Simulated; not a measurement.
```
! title: Cu-Rh-Cu stack of (111) layers: electron–phonon coupling and resistivity
! method: DFT LDA, scalar-relativistic, plane waves, PAW; PAW set soft_1
! program: unnamed code
! settings of one run: cutoff 420 eV, 12×12×1 k-mesh, Methfessel-Paxton occupations, smearing width 0.2 eV, 24×24×1 scattering mesh, 3×3×1 q-mesh, PAW set soft 1
! cost: 9 runs, 26 min in all on 4 threads of Arm Neoverse V1, shared host (the runs of this entry)
! notes: Values taken over the cell’s volume include its vacuum. The program’s warnings: eigensolver not converged and symmetry narrowed by fft grid. The resistivity is not converged: the component that moves most changes by 27 % between the two finest meshes at 300 K. The structure is a hand-built model. In the run quoted no mode is imaginary at the wavevectors of the 3×3×1 mesh; another run of the session found or stopped at an imaginary mode. A coarser run stopped at an imaginary mode, so the soft modes hang on the meshes. Only scattering by harmonic phonons counts; impurities, grain boundaries and thermal expansion are left out. [rest of the remark cut]
! run: LDA, q 3×3×1, k 12×12×1, scattering 24×24×1
! coupling constant λ: 0.635
! log mean phonon energy ħω_log: 11.4 meV
! states at the Fermi level: 1.73 states/eV/spin/cell
! sheet resistance at 300 K: 202 Ω per square
! change between its two finest scattering meshes: λ 27 %, resistivity at 300 K 27 %
! time of that run: 8.6 min
CELL_PARAMETERS angstrom
2.53407 0.00000 0.00000
-1.26703 2.19457 0.00000
0.00000 0.00000 32.57572
ATOMIC_POSITIONS crystal
Cu 0.00000 0.00000 0.17065
Rh 0.33333 0.66667 0.23619
Cu 0.66667 0.33333 0.30172
```

[Logs are printed without paths, hosts, clocks, repeated set-up lines and the standing remarks that a program may print on its own settings, such as how far it seeks lower states.]

[Hosts, paths, dates, database ids (printed as entryN), source tags and the programs' standing remarks are cut or masked in the printed files.]
